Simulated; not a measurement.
# From r2SCAN to G0W0: Germanium (Fd-3m, 2 atoms a cell), part 2 of 3

How far does one-shot GW move the r2SCAN gap of Germanium (Fd-3m, 2 atoms a cell)?

r2SCAN, then G0W0 on it, plane waves, PAW. Known limits of the many-body steps: finite bands, screening cutoff and k mesh; no spin-orbit coupling in G0W0; large ε∞ on the G0W0 mesh.

So far. Step 2 (Bands along the symmetry lines): Over mesh and path the gap is 0.442 eV, direct, at k = Γ.

### Step 3. The quasiparticle correction

G0W0 replaces the xc potential by a self-energy built once from the orbitals of the start. Levels are corrected in the window of bands that the input names, at points of the mesh.

This step: G0W0 on r2SCAN, plane waves, PAW.

input.yaml

```yaml
crystal:
  lattice:
    - [0.0, 2.82891, 2.82891]
    - [2.82891, 0.0, 2.82891]
    - [2.82891, 2.82891, 0.0]
  atoms:
    - { symbol: Ge, position: [0.0, 0.0, 0.0] }
    - { symbol: Ge, position: [0.25, 0.25, 0.25] }
kpoints:
  mp_grid: { grid: [8, 8, 8] }
hamiltonian:
  xc: r2scan
  pseudopotentials: { kind: paw, source: dft }
scf:
  occupations: { method: fixed }
gw:
  n_empty_bands: 406
  ecut_chi: 250
  qp_bands: [v2, c2]
  qp_kpoints: band_edges
  screening: { model: contour_deformation }
```

On the command line:

```console
dft run input.yaml --threads 3 --pin off --max-ram 92160MiB --backend cuda --events-out ev --progress --plain --runs-dir out --devices 1 --max-vram 13GiB
```

Numbers of over 12 decimals in the logs are rounded to 6 here.

What it wrote:

```text
GPUs: using 1 of 1 available (devices: 1).
[...]
GPU FFT provider: cuFFT
GPU libraries: cuBLAS 13.8.2, cuFFT 12.4.0, cuSOLVER 12.3.4
Crystal: 2 atoms, lattice volume = 45.278 Å³
Basis set: ecut = 1230 eV, 4477 PW (Γ), exchange–correlation on 192×192×192 points (64 copies of the dense FFT grid, shifted against one another)
Bands: 18, of which v1, the nominal top of the filled ones, is band 14 counted from 1 (13 counted from 0)
Symmetry: 48 space group operations
[...]
k-points: 29 of 512
[...]
GPU buffer pool allocated for 110592 grid points (all kernels)
GPU transforms: local potential: pruned to the plane-wave sphere, on 45×45×45; band sums: pruned to the plane-wave sphere, on 48×48×48
[...]
SCF iter   7: F=-8614.157584 eV  HF=-8614.157584 eV  |F-HF|=1.73e-9  |Δ(HF+E_count)|=   2.72e-8  Δρ=4.86e-6  dr2=4.34e-9  dr2_τ=1.12e-9  ethr=3.57e-10  ⟨swp⟩=9.4  Hψ=3012  notcnv=0
SCF 1 converged in 7 iterations: F = -8614.157584 eV  dr2 = 4.34e-9
[...]
NSCF: frozen V_eff on 29 k-points, pencils in batches of 32, up to order 72
the band table was solved once the SCF had ended and its energy, with any forces and stress, was formed, with the checks that follow a solve (3178 applications of the Hamiltonian). They found nothing against the state; the energy, forces and stress were not computed again (output.eigenvalues in the input reference)
[...]
NSCF: frozen V_eff on 29 k-points
G₀W₀ screening: q 1/29
[... further progress lines ...]
SCF converged after 7 iterations
Free energy (F): -8614.157584 eV
[...]
Internal energy: -8614.157584 eV  (E = F + TS)
E sigma→0 (E₀):  -8614.157584 eV
Fermi energy:    9.752031 eV
[...]
--- Band table (eV; the first three rows and the last of 29) ---
  k-point 0: bands = [... 10 lower, -3.5526, 9.7520, 9.7520, 9.7520, 10.1909, 12.4731, 12.4731, 12.4731]
  k-point 1: bands = [... 10 lower, -3.3527, 7.4174, 9.3998, 9.3998, 11.0806, 12.9453, 12.9453, 13.5448]
  k-point 2: bands = [... 10 lower, -2.7727, 4.9204, 8.8219, 8.8219, 10.7056, 13.6175, 13.6175, 15.8595]
  k-point 28: bands = [... 10 lower, 0.6400, 0.6400, 5.6954, 5.6954, 14.4496, 14.4496, 14.8130, 14.8130]
--- G₀W₀: contour deformation, 8 samples at zero and on the imaginary axis and 2 off it, 512 q-points, 406 empty bands' worth ---
  eigenvalues of the whole cell's RPA ε∞ on this k-mesh (on a slab, of 1 + 4πα/V) = 48.5293, 48.5293, 48.5293; static W/v taken at q = 0 is 0.020606
  bands read: the sum over 420 bands ends inside a degenerate multiplet in 2 slots, whose members it reads at an even weight; the widest, k=0: bands 420 to 422 (counted from 1) at 1/3 each
  gw.qp_kpoints: band_edges: 15 of 29 stored k-points solved, in 1 pass; an edge of the gap read off the rows below is read off those points alone
    valence top: of the k-points left out ik 10 came nearest to being solved in a further pass, in band 14 (counted from 1, as in the quasiparticle table): it holds the edge there only if its correction is more favourable than any solved in that band by at least 0.946 eV; those differ by 0.034 eV
    conduction bottom: of the k-points left out ik 18 came nearest to being solved in a further pass, in band 15 (counted from 1, as in the quasiparticle table): it holds the edge there only if its correction is more favourable than any solved in that band by at least 0.573 eV; those differ by 0.186 eV
    ik  band        ε_KS         Σx   Σc(E_QP)       V_xc       Z   E_QP_lin       E_QP  E_QP is
     0    13      9.7520   -15.3999     0.3595   -14.6450  0.7656     9.3375     9.3567  root
     0    14      9.7520   -15.3999     0.3595   -14.6450  0.7656     9.3375     9.3567  root
     0    15     10.1909   -13.1102    -3.8345   -16.9564  0.7681    10.2025    10.2025  root
     0    16     12.4731    -8.4757    -4.1323   -12.5908  0.7549    12.4560    12.4560  root
     1    13      9.3998   -15.1794     0.4395   -14.3547  0.7633     8.9979     9.0147  root
     1    14      9.3998   -15.1794     0.4395   -14.3547  0.7633     8.9979     9.0147  root
     1    15     11.0806   -10.9360    -3.8111   -14.7108  0.7652    11.0444    11.0443  root
     1    16     12.9453    -8.6137    -4.2626   -12.8398  0.7500    12.9090    12.9089  root
     2    13      8.8219   -15.1334     0.6837   -14.0663  0.7587     8.4220     8.4385  root
     2    14      8.8219   -15.1334     0.6837   -14.0663  0.7587     8.4220     8.4385  root
     2    15     10.7056   -10.2121    -3.7637   -13.9180  0.7683    10.6480    10.6478  root
     2    16     13.6175    -8.3081    -4.5162   -12.7627  0.7415    13.5560    13.5558  root
     3    13      8.4112   -15.1949     0.8780   -13.9308  0.7552     8.0080     8.0252  root
     3    14      8.4112   -15.1949     0.8780   -13.9308  0.7552     8.0080     8.0252  root
     3    15     10.3427   -10.2194    -3.6719   -13.8170  0.7701    10.2687    10.2684  root
     3    16     13.7844    -7.7686    -4.5425   -12.2255  0.7424    13.6992    13.6988  root
     4    13      8.2681   -15.2254     0.9464   -13.8918  0.7540     7.8634     7.8809  root
     4    14      8.2681   -15.2254     0.9464   -13.8918  0.7540     7.8634     7.8809  root
     4    15     10.2126   -10.2555    -3.6409   -13.8176  0.7706    10.1340    10.1337  root
     4    16     13.7522    -7.5725    -4.5144   -11.9934  0.7442    13.6591    13.6587  root
     5    13      8.8367   -14.8934     0.6157   -13.9013  0.7591     8.4451     8.4602  root
     5    14      8.8367   -14.8934     0.6157   -13.9013  0.7591     8.4451     8.4602  root
     5    15     11.8529    -8.1272    -3.9328   -11.9797  0.7627    11.7729    11.7725  root
     5    16     12.3376   -11.6899    -4.0788   -15.6957  0.7561    12.2648    12.2645  root
     6    13      8.1980   -14.7926     0.7390   -13.6878  0.7542     7.8186     7.8322  root
     6    14      8.2446   -14.9194     0.8992   -13.6412  0.7534     7.8497     7.8656  root
     6    15     11.9027    -8.9935    -3.8756   -12.7484  0.7629    11.7827    11.7820  root
     6    16     12.6596    -9.6734    -4.3738   -14.0108  0.7505    12.6233    12.6232  root
     8    13      7.0262   -14.9509     1.2597   -13.3249  0.7399     6.6459     6.6599  root
     8    14      7.9032   -15.1063     1.0868   -13.6343  0.7501     7.5008     7.5181  root
     8    15     11.4177    -9.8340    -3.8808   -13.6218  0.7644    11.3250    11.3246  root
     8    16     13.5795    -7.5027    -4.4806   -11.8471  0.7467    13.4442    13.4433  root
    11    13      7.9499   -14.5092     0.9064   -13.2307  0.7510     7.5630     7.5778  root
    11    14      9.3456   -15.3503     0.5001   -14.4603  0.7627     8.9378     8.9557  root
    11    15     11.7616   -10.4566    -4.0973   -14.5389  0.7596    11.7467    11.7467  root
    11    16     13.0751    -8.2695    -4.4089   -12.6488  0.7465    13.0456    13.0455  root
    12    13      7.6158   -14.9168     1.1897   -13.3481  0.7460     7.2206     7.2367  root
    12    14      7.6158   -14.9168     1.1897   -13.3481  0.7460     7.2206     7.2367  root
    12    15     10.9739    -7.9065    -3.6916   -11.4617  0.7703    10.8384    10.8376  root
    12    16     12.8212    -8.4018    -4.4103   -12.6853  0.7538    12.6952    12.6945  root
[...]
23    13      5.9041   -14.8722     1.8754   -12.6391  0.7203     5.5337     5.5462  root
    23    14      7.3338   -14.8485     1.2922   -13.1729  0.7431     6.9334     6.9504  root
    23    15     12.4397    -9.2510    -4.3127   -13.4861  0.7541    12.3624    12.3621  root
    23    16     13.4511    -7.0916    -4.3662   -11.2673  0.7511    13.2623    13.2607  root
    27    13      6.0633   -14.6842     1.8518   -12.4648  0.7220     5.6815     5.6957  root
    27    14      6.0633   -14.6842     1.8518   -12.4648  0.7220     5.6815     5.6957  root
    27    15     11.9507    -7.7043    -4.0722   -11.6175  0.7636    11.7928    11.7917  root
    27    16     11.9507    -7.7043    -4.0722   -11.6175  0.7636    11.7928    11.7917  root
    28    13      5.6954   -14.5359     2.0366   -12.1381  0.7145     5.3211     5.3342  root
    28    14      5.6954   -14.5359     2.0366   -12.1381  0.7145     5.3211     5.3342  root
    28    15     14.4496    -8.3326    -5.1179   -13.3399  0.7291    14.3395    14.3390  root
    28    16     14.4496    -8.3326    -5.1179   -13.3399  0.7291    14.3395    14.3390  root
```

The job ended after 4.8 min (1 × NVIDIA H100 80GB HBM3 (shared by 6 runs) with 3 threads of AMD EPYC 7R13 (Zen 3), shared host; peak memory 3.4 GiB).

This step gave:

| Property | Result |
| --- | --- |
| bands summed | 420 |
| RPA ε∞ on this mesh (eigenvalues) | 48.53, 48.53, 48.53 |
| plane waves in the screening matrix | 411 |
| q-points in the mesh | 512 |
| G0W0 gap over the corrected points | 0.7770 eV |
| k of the valence top | 0, 0, 0 |
| k of the conduction bottom | 0, 0, -0.5 |
| starting gap on the mesh | 0.4388 eV |
| Z at the valence top | 0.7656 |
| Z at the conduction bottom | 0.7706 |
| least direct G0W0 gap over the corrected points | 0.8458 eV |

Over 15 of 29 irreducible mesh points the G0W0 gap is 0.777 eV, from k = Γ to k = (0.000, 0.000, -0.500). The r2SCAN gap of this run on the mesh is 0.439 eV. Other states bound it: the two that bound the G0W0 gap lie 0.461 eV apart in r2SCAN, so state for state the correction is 0.777 − 0.461 = +0.316 eV, while gap against gap it is 0.777 − 0.439 = +0.338 eV. The start of this run differs from the step before in files (soft_1 PAW and hard PAW) and plane-wave cutoff (500 eV and 1230 eV).

Labels follow the order of the start: v1 is the top filled band, c1 the lowest empty one; levels that stay degenerate share a row, the window can cut a multiplet, doubted levels are not marked in this list, bands outside the window were not corrected, and the list may be a part of the corrected levels. The levels before and after the correction (eV, zero at the valence-band top of each column):

```
           conduction bottom  valence top
Kohn-Sham               0.44         0.00
     G0W0               0.78         0.00
```

```
                      level  occupation  energy (eV)
Kohn-Sham           Γ v2-v1           2        0.000
Kohn-Sham              Γ c1           0        0.439
Kohn-Sham              Γ c2           0        2.721
Kohn-Sham  (0 0 -0.5) v2-v1           2       -1.484
Kohn-Sham     (0 0 -0.5) c1           0        0.461
Kohn-Sham     (0 0 -0.5) c2           0        4.000
     G0W0           Γ v2-v1           2        0.000
     G0W0              Γ c1           0        0.846
     G0W0              Γ c2           0        3.099
     G0W0  (0 0 -0.5) v2-v1           2       -1.476
     G0W0     (0 0 -0.5) c1           0        0.777
     G0W0     (0 0 -0.5) c2           0        4.302
```

The parts of the quasiparticle energy for the two states that bound the G0W0 gap, in eV on the run's own scale (QP = start + Σx + Σc − Vxc, with Σc at the quasiparticle energy):

```
             edge                       k  band   start       Σx      Σc      Vxc      Z      QP
      valence top                       Γ    13   9.752  −15.400   0.359  −14.645  0.766   9.357
conduction bottom  (0.000, 0.000, -0.500)    15  10.213  −10.255  −3.641  −13.818  0.771  10.134
```

(Continued in part 3 of 3.)

[Paths, hosts, dates, memory and timing lines, banners, echoed tables and standing remarks are left out of the program output.]

[Logs are printed without paths, hosts, clocks, repeated set-up lines and the standing remarks that a program may print on its own settings, such as how far it seeks lower states.]

[Runs of the session that timed out or met a known fault of the program may be left out.]

[Cells called generated may have been cut or substituted from an entry of the Crystallography Open Database or the Materials Project.]

[Hosts, paths, dates, database ids (printed as entryN), source tags and the programs' standing remarks are cut or masked in the printed files.]

[Where an RPA ε∞ is given, it is that of the G0W0 mesh and is not shown converged in it. Names of k-points follow the symmetry that the program found, which can be lower than the space group named. Band edges on a path are those of the sampled points; other points can move an edge, and change direct to indirect where valleys lie close.]

[Hybrid gaps are those of their k-mesh and are not shown converged in it.]
